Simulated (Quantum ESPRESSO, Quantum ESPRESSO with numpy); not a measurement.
# Strain and the band edges of Na3TeCl (invented, antiperovskite type), part 2 of 2

Wanted: volume and shear deformation potentials of Na3TeCl (invented, antiperovskite type), with elastic constants from the same runs. The cell was relaxed beforehand at this level; its volume lies 29.4 % under that of the starting entry.

Quantum ESPRESSO 7.5; DFT PBEsol, scalar-relativistic, plane waves, GBRV ultrasoft pseudopotentials.

So far. Step 6 (Ground state of the strained cell: uniform, -1 %): The run ends at a pressure of 0.41 GPa. Step 8 (Ground state of the strained cell: along z, +1 %): The run ends at a pressure of -0.15 GPa.

### 10. Ground state of the strained cell: along z, -1 %

The same strain reversed: the difference of the two runs gives the linear term.

The cell differs from the one that the last finished run ended in (c 5.811 → 5.696 Å).

Input file scf.in:

```
&control
   calculation = 'scf'
   prefix = 'x'
   outdir = './tmp'
   pseudo_dir = './pseudo'
   tprnfor = .true.
   tstress = .true.
/
&system
   ibrav = 0
   nat = 5
   ntyp = 3
   ecutwfc = 45.0
   ecutrho = 270.0
   occupations = 'fixed'
   nbnd = 22
/
&electrons
   conv_thr = 1.0d-10
   mixing_beta = 0.7
   electron_maxstep = 100
/
ATOMIC_SPECIES
 Cl     35.4500  Cl.upf
 Te    127.6000  Te.upf
 Na     22.9898  Na.upf
CELL_PARAMETERS angstrom
     5.753333132    0.000000000    0.000000000
     0.000000000    5.753333132    0.000000000
     0.000000000    0.000000000    5.695799801
ATOMIC_POSITIONS crystal
 Cl     0.000000000   0.000000000   0.000000000
 Te     0.500000000   0.500000000   0.500000000
 Na     0.500000000   0.500000000   0.000000000
 Na     0.500000000   0.000000000   0.500000000
 Na     0.000000000   0.500000000   0.500000000
K_POINTS automatic
 4 4 4 0 0 0
```

Started as:

```console
OMP_NUM_THREADS=1 mpirun -n 4 pw.x -nk 4 -in scf.in > scf.out
```

Output:

```text
[banner, memory and clock lines left out]
Program PWSCF v.7.5

     Message from routine setup:
     using ibrav=0 with symmetry is DISCOURAGED, use correct ibrav instead

     G-vector sticks info

     bravais-lattice index     =            0
     lattice parameter (alat)  =      10.8722  a.u.
     unit-cell volume          =    1272.3024 (a.u.)^3
     number of atoms/cell      =            5
     number of atomic types    =            3
     number of electrons       =        40.00
[...]
atom    5 type  3   force =     0.00000000    0.00000000    0.00000000

     Total force =     0.000000     Total SCF correction =     0.000000

     Computing stress (Cartesian axis) and pressure

     negative rho (up, down):  1.467E-02 0.000E+00
          total   stress  (Ry/bohr**3)                   (kbar)     P=        1.20
[...]
0.00000000  -0.00000018   0.00000000            0.00       -0.03        0.00
   0.00000000   0.00000000   0.00002483            0.00        0.00        3.65

     XML data file, charge density, pseudopotentials, collected wavefunctions
[key lines of the parts left out:]
!    total energy              =    -345.47171393 Ry
convergence has been achieved in  10 iterations
```

The job ended after 21 s (4 MPI ranks of Intel Xeon Platinum 8488C (Sapphire Rapids), shared host; peak memory 0.19 GiB; 81 s of CPU time).

The run ends at a pressure of 0.12 GPa.

### 11. Strained cell: along z, -1 %

Input file bands.in:

```
&control
  verbosity = 'high'
   calculation = 'bands'
   prefix = 'x'
   outdir = './tmp'
   pseudo_dir = './pseudo'
/
&system
  nbnd = 29
   ibrav = 0
   nat = 5
   ntyp = 3
   ecutwfc = 45.0
   ecutrho = 270.0
   occupations = 'fixed'
/
&electrons
  diago_full_acc = .true.
  diago_thr_init = 1.0d-9
   conv_thr = 1.0d-10
   mixing_beta = 0.7
   electron_maxstep = 100
/
ATOMIC_SPECIES
 Cl     35.4500  Cl.upf
 Te    127.6000  Te.upf
 Na     22.9898  Na.upf
CELL_PARAMETERS angstrom
     5.753333132    0.000000000    0.000000000
     0.000000000    5.753333132    0.000000000
     0.000000000    0.000000000    5.695799801
ATOMIC_POSITIONS crystal
 Cl     0.000000000   0.000000000   0.000000000
 Te     0.500000000   0.500000000   0.500000000
 Na     0.500000000   0.500000000   0.000000000
 Na     0.500000000   0.000000000   0.500000000
 Na     0.000000000   0.500000000   0.500000000
K_POINTS crystal
 2
   0.000000000  0.000000000  0.000000000 1
   0.000000000  0.000000000  0.000000000 1
```

Started as:

```console
OMP_NUM_THREADS=1 mpirun -n 4 pw.x -nk 4 -in bands.in > bands.out
```

Output:

```text
[banner, memory and clock lines left out]
Program PWSCF v.7.5

     Atomic positions and unit cell read from directory:
     ./tmp/x.save/

     Message from routine setup:
     using ibrav=0 with symmetry is DISCOURAGED, use correct ibrav instead

     Message from routine divide_et_impera:
     suboptimal parallelization: some nodes have no k-points

     G-vector sticks info

     bravais-lattice index     =            0
     lattice parameter (alat)  =      10.8722  a.u.
     unit-cell volume          =    1272.3024 (a.u.)^3
     number of atoms/cell      =            5
[...]
-50.8607 -50.8603 -50.8299 -22.9602 -22.9585 -22.9585 -22.9581 -22.9338
   -22.9338 -22.9252 -22.9252 -22.9040 -12.3447  -9.0482  -0.9383  -0.9383
    -0.9228  -0.2527  -0.2527  -0.2513   2.3032   4.4457   4.5131   6.9820
     7.0229   7.0229   7.8682   7.8682   7.9116

          k = 0.0000 0.0000 0.0000 (  6539 PWs)   bands (ev):

   -50.8607 -50.8603 -50.8299 -22.9602 -22.9585 -22.9585 -22.9581 -22.9338
   -22.9338 -22.9252 -22.9252 -22.9040 -12.3447  -9.0482  -0.9383  -0.9383
    -0.9228  -0.2527  -0.2527  -0.2513   2.3032   4.4457   4.5131   6.9820
     7.0229   7.0229   7.8682   7.8682   7.9116

     XML data file, pseudopotentials, collected wavefunctions
```

It took 3.9 s on 4 MPI ranks; peak memory 0.15 GiB.

From the highest filled level of the list; bands 1 to 20 are filled. Levels at the listed points:

```tsv
k1	k2	k3	band 18 (eV)	band 19 (eV)	band 20 (eV)	band 21 (eV)	band 22 (eV)	band 23 (eV)
0	0	0	-0.0014	-0.0014	0	2.554	4.697	4.764
0	0	0	-0.0014	-0.0014	0	2.554	4.697	4.764
```

### 12. Ground state of the strained cell: shear along [111], +1 %

A shear along [111] gives the trigonal potential and C44.

The cell differs from the one that the last finished run ended in (c 5.696 → 5.754 Å, α 90.0 → 88.8°, β 90.0 → 88.8°, γ 90.0 → 88.8°).

scf.in, as its differences from that of step 10:

```diff
@@ -27,5 +27,5 @@
 CELL_PARAMETERS angstrom
-     5.753333132    0.000000000    0.000000000
-     0.000000000    5.753333132    0.000000000
-     0.000000000    0.000000000    5.695799801
+     5.753333132    0.057533331    0.057533331
+     0.057533331    5.753333132    0.057533331
+     0.057533331    0.057533331    5.753333132
 ATOMIC_POSITIONS crystal
```

Started as:

```console
OMP_NUM_THREADS=1 mpirun -n 4 pw.x -nk 4 -in scf.in > scf.out
```

Output:

```text
[banner, memory and clock lines left out]
Program PWSCF v.7.5

     Message from routine setup:
     using ibrav=0 with symmetry is DISCOURAGED, use correct ibrav instead

     G-vector sticks info

     bravais-lattice index     =            0
     lattice parameter (alat)  =      10.8733  a.u.
     unit-cell volume          =    1284.7710 (a.u.)^3
     number of atoms/cell      =            5
     number of atomic types    =            3
     number of electrons       =        40.00
[...]
atom    5 type  3   force =     0.00000000    0.00000000   -0.00000000

     Total force =     0.000000     Total SCF correction =     0.000000

     Computing stress (Cartesian axis) and pressure

     negative rho (up, down):  1.469E-02 0.000E+00
          total   stress  (Ry/bohr**3)                   (kbar)     P=       -0.21
[...]
-0.00000257  -0.00000140  -0.00000257           -0.38       -0.21       -0.38
  -0.00000257  -0.00000257  -0.00000140           -0.38       -0.38       -0.21

     XML data file, charge density, pseudopotentials, collected wavefunctions
[key lines of the parts left out:]
!    total energy              =    -345.47177887 Ry
convergence has been achieved in  10 iterations
```

The job ended after 18 s (4 MPI ranks; peak memory 0.18 GiB; 70 s of CPU time).

The run ends at a pressure of -0.02 GPa.

### 13. Strained cell: shear along [111], +1 %

bands.in, as its differences from that of step 11:

```diff
@@ -28,5 +28,5 @@
 CELL_PARAMETERS angstrom
-     5.753333132    0.000000000    0.000000000
-     0.000000000    5.753333132    0.000000000
-     0.000000000    0.000000000    5.695799801
+     5.753333132    0.057533331    0.057533331
+     0.057533331    5.753333132    0.057533331
+     0.057533331    0.057533331    5.753333132
 ATOMIC_POSITIONS crystal
```

Started as:

```console
OMP_NUM_THREADS=1 mpirun -n 4 pw.x -nk 4 -in bands.in > bands.out
```

Output:

```text
[banner, memory and clock lines left out]
Program PWSCF v.7.5

     Atomic positions and unit cell read from directory:
     ./tmp/x.save/

     Message from routine setup:
     using ibrav=0 with symmetry is DISCOURAGED, use correct ibrav instead

     Message from routine divide_et_impera:
     suboptimal parallelization: some nodes have no k-points

     G-vector sticks info

     bravais-lattice index     =            0
     lattice parameter (alat)  =      10.8733  a.u.
     unit-cell volume          =    1284.7710 (a.u.)^3
     number of atoms/cell      =            5
[...]
-50.9150 -50.9144 -50.9144 -23.0177 -23.0141 -23.0141 -23.0122 -23.0122
   -23.0095 -22.9836 -22.9830 -22.9830 -12.3744  -9.0818  -0.9725  -0.9725
    -0.9439  -0.3459  -0.2707  -0.2707   2.2457   4.4207   4.4207   6.9449
     6.9494   6.9494   7.6084   7.8804   7.8804

          k = 0.0000 0.0000 0.0000 (  6577 PWs)   bands (ev):

   -50.9150 -50.9144 -50.9144 -23.0177 -23.0141 -23.0141 -23.0122 -23.0122
   -23.0095 -22.9836 -22.9830 -22.9830 -12.3744  -9.0818  -0.9725  -0.9725
    -0.9439  -0.3459  -0.2707  -0.2707   2.2457   4.4207   4.4207   6.9449
     6.9494   6.9494   7.6084   7.8804   7.8804

     XML data file, pseudopotentials, collected wavefunctions
```

It took 4.2 s on 4 MPI ranks; peak memory 0.15 GiB; 15 s of CPU time.

From the highest filled level of the list; bands 1 to 20 are filled. Levels at the listed points:

```tsv
k1	k2	k3	band 18 (eV)	band 19 (eV)	band 20 (eV)	band 21 (eV)	band 22 (eV)	band 23 (eV)
0	0	0	-0.0752	0	0	2.516	4.691	4.691
0	0	0	-0.0752	0	0	2.516	4.691	4.691
```

### 14. Ground state of the strained cell: shear along [111], -1 %

The same strain reversed: the difference of the two runs gives the linear term.

The cell differs from the one that the last finished run ended in (α 88.8 → 91.1°, β 88.8 → 91.1°, γ 88.8 → 91.1°).

scf.in, as its differences from that of step 12:

```diff
@@ -27,5 +27,5 @@
 CELL_PARAMETERS angstrom
-     5.753333132    0.057533331    0.057533331
-     0.057533331    5.753333132    0.057533331
-     0.057533331    0.057533331    5.753333132
+     5.753333132   -0.057533331   -0.057533331
+    -0.057533331    5.753333132   -0.057533331
+    -0.057533331   -0.057533331    5.753333132
 ATOMIC_POSITIONS crystal
```

Started as:

```console
OMP_NUM_THREADS=1 mpirun -n 4 pw.x -nk 4 -in scf.in > scf.out
```

Output:

```text
[banner, memory and clock lines left out]
Program PWSCF v.7.5

     Message from routine setup:
     using ibrav=0 with symmetry is DISCOURAGED, use correct ibrav instead

     G-vector sticks info

     bravais-lattice index     =            0
     lattice parameter (alat)  =      10.8733  a.u.
     unit-cell volume          =    1284.7659 (a.u.)^3
     number of atoms/cell      =            5
     number of atomic types    =            3
     number of electrons       =        40.00
[...]
atom    5 type  3   force =    -0.00000000   -0.00000000   -0.00000000

     Total force =     0.000000     Total SCF correction =     0.000000

     Computing stress (Cartesian axis) and pressure

     negative rho (up, down):  1.469E-02 0.000E+00
          total   stress  (Ry/bohr**3)                   (kbar)     P=       -0.20
[...]
0.00000298  -0.00000139   0.00000298            0.44       -0.20        0.44
   0.00000298   0.00000298  -0.00000139            0.44        0.44       -0.20

     XML data file, charge density, pseudopotentials, collected wavefunctions
[key lines of the parts left out:]
!    total energy              =    -345.47176723 Ry
convergence has been achieved in  10 iterations
```

Elapsed: 19 s, on 4 MPI ranks; peak memory 0.18 GiB.

The run ends at a pressure of -0.02 GPa.

### 15. Strained cell: shear along [111], -1 %

bands.in, as its differences from that of step 13:

```diff
@@ -28,5 +28,5 @@
 CELL_PARAMETERS angstrom
-     5.753333132    0.057533331    0.057533331
-     0.057533331    5.753333132    0.057533331
-     0.057533331    0.057533331    5.753333132
+     5.753333132   -0.057533331   -0.057533331
+    -0.057533331    5.753333132   -0.057533331
+    -0.057533331   -0.057533331    5.753333132
 ATOMIC_POSITIONS crystal
```

Started as:

```console
OMP_NUM_THREADS=1 mpirun -n 4 pw.x -nk 4 -in bands.in > bands.out
```

Output:

```text
[banner, memory and clock lines left out]
Program PWSCF v.7.5

     Atomic positions and unit cell read from directory:
     ./tmp/x.save/

     Message from routine setup:
     using ibrav=0 with symmetry is DISCOURAGED, use correct ibrav instead

     Message from routine divide_et_impera:
     suboptimal parallelization: some nodes have no k-points

     G-vector sticks info

     bravais-lattice index     =            0
     lattice parameter (alat)  =      10.8733  a.u.
     unit-cell volume          =    1284.7659 (a.u.)^3
     number of atoms/cell      =            5
[...]
-50.9150 -50.9143 -50.9143 -23.0162 -23.0162 -23.0144 -23.0115 -23.0107
   -23.0107 -22.9833 -22.9833 -22.9828 -12.3743  -9.0817  -0.9831  -0.9528
    -0.9528  -0.3230  -0.3230  -0.2411   2.2457   4.4208   4.4208   6.9407
     6.9407   6.9624   7.6983   7.6983   7.9766

          k = 0.0000 0.0000 0.0000 (  6589 PWs)   bands (ev):

   -50.9150 -50.9143 -50.9143 -23.0162 -23.0162 -23.0144 -23.0115 -23.0107
   -23.0107 -22.9833 -22.9833 -22.9828 -12.3743  -9.0817  -0.9831  -0.9528
    -0.9528  -0.3230  -0.3230  -0.2411   2.2457   4.4208   4.4208   6.9407
     6.9407   6.9624   7.6983   7.6983   7.9766

     XML data file, pseudopotentials, collected wavefunctions
```

Elapsed: 6.1 s, on 4 MPI ranks; peak memory 0.15 GiB.

From the highest filled level of the list; bands 1 to 20 are filled. Levels at the listed points:

```tsv
k1	k2	k3	band 18 (eV)	band 19 (eV)	band 20 (eV)	band 21 (eV)	band 22 (eV)	band 23 (eV)
0	0	0	-0.0818	-0.0818	0	2.487	4.662	4.662
0	0	0	-0.0818	-0.0818	0	2.487	4.662	4.662
```

### 16. Deformation potentials

Levels of different cells share no zero. Differences between bands need none; single edges are taken against the potential at the nuclei and a deep semicore band.

This step: DFT PBEsol, scalar-relativistic, plane waves, GBRV ultrasoft pseudopotentials (Quantum ESPRESSO with numpy post-processing).

This step gave:

| Property | Result |
| --- | --- |
| bulk modulus | 13.3 GPa |
| conduction volume potential | 0.77 eV, from the deepest semicore band |
| valence volume potential | 1.919 eV, from the deepest semicore band |
| C11 | 36.6 GPa |
| C12 | 1.7 GPa |
| C44 | 2 GPa |
| shear deformation potential b | -0.023 eV (Bir-Pikus, valence band at Γ) |
| shear deformation potential d | -1.511 eV (Bir-Pikus, valence band at Γ) |
| effective acoustic potentials | 0.77, 2.66 eV, electrons and holes, as the scattering model takes them: the volume part, with a shear part where a uniaxial potential or b and d were obtained; below cubic symmetry the r.m.s. over the strain directions that were run, each counted once |
| volume deformation potential of the gap | -1.149 eV, dE_gap/dlnV |
| pressure coefficient of the gap | 86.4 meV/GPa |

Central differences at +-0.01; hydro per unit volume strain; trig: xy = yz = xz; mean over a degenerate set; potential at the nuclei: smooth potential under a Gaussian of 0.2 Å, mean over atoms; neither reference gives absolute potentials. Deformation, by row:

```tsv
strain	band	point	kx (Å⁻¹)	ky (Å⁻¹)	kz (Å⁻¹)	dE/d(strain), from the electrostatic potential at the nuclei (eV)	the same from the deepest semicore band (eV)	lowest branch less the mean (eV)	highest branch less the mean (eV)
hydro	conduction	Γ	0	0	0	-0.069	0.77	-	-
hydro	valence	Γ	0	0	0	1.081	1.919	0	0
zz	conduction	Γ	0	0	0	-0.066	1.295	-	-
zz	valence	Γ	0	0	0	1.081	2.443	-0.047	0.026
trig	conduction	Γ	0	0	0	0.004	0.005	-	-
trig	valence	Γ	0	0	0	-0.003	-0.003	-5.233	2.617
```

One per cent more volume, by uniform scaling, moves the gap of 2.54 eV by -11 meV.

### 17. Summary of results

| Quantity | Value |
| --- | --- |
| bulk modulus | 13.3 GPa |
| conduction volume potential | 0.77 eV, from the deepest semicore band |
| valence volume potential | 1.919 eV, from the deepest semicore band |
| C11 | 36.6 GPa |
| C12 | 1.7 GPa |
| C44 | 2 GPa |
| shear deformation potential b | -0.023 eV (Bir-Pikus, valence band at Γ) |
| shear deformation potential d | -1.511 eV (Bir-Pikus, valence band at Γ) |
| effective acoustic potentials | 0.77, 2.66 eV, electrons and holes, as the scattering model takes them: the volume part, with a shear part where a uniaxial potential or b and d were obtained; below cubic symmetry the r.m.s. over the strain directions that were run, each counted once |
| volume deformation potential of the gap | -1.149 eV, dE_gap/dlnV |
| pressure coefficient of the gap | 86.4 meV/GPa |

What this shows: The gap changes by -1.15 eV per unit of uniform volume strain, and by 86 meV per GPa of hydrostatic pressure. Uniform shrinking of the cell opens the gap. Differences between bands need no reference. Shifts of a single edge depend on the reference, and neither one used here is absolute. Spin–orbit coupling is left out, which can shift and split bands of the heavier elements. The structure was built on a prototype and is not known to exist; its stability against other structures was not tested. A zone-centre mode is imaginary: this structure is unstable and would distort.

[Launcher and loader lines and one remark on files are left out of these logs.]

[Logs are printed without paths, hosts, clocks, repeated set-up lines and the standing remarks that a program may print on its own settings, such as how far it seeks lower states.]

[Hosts, paths, dates, database ids (printed as entryN), source tags and the programs' standing remarks are cut or masked in the printed files.]
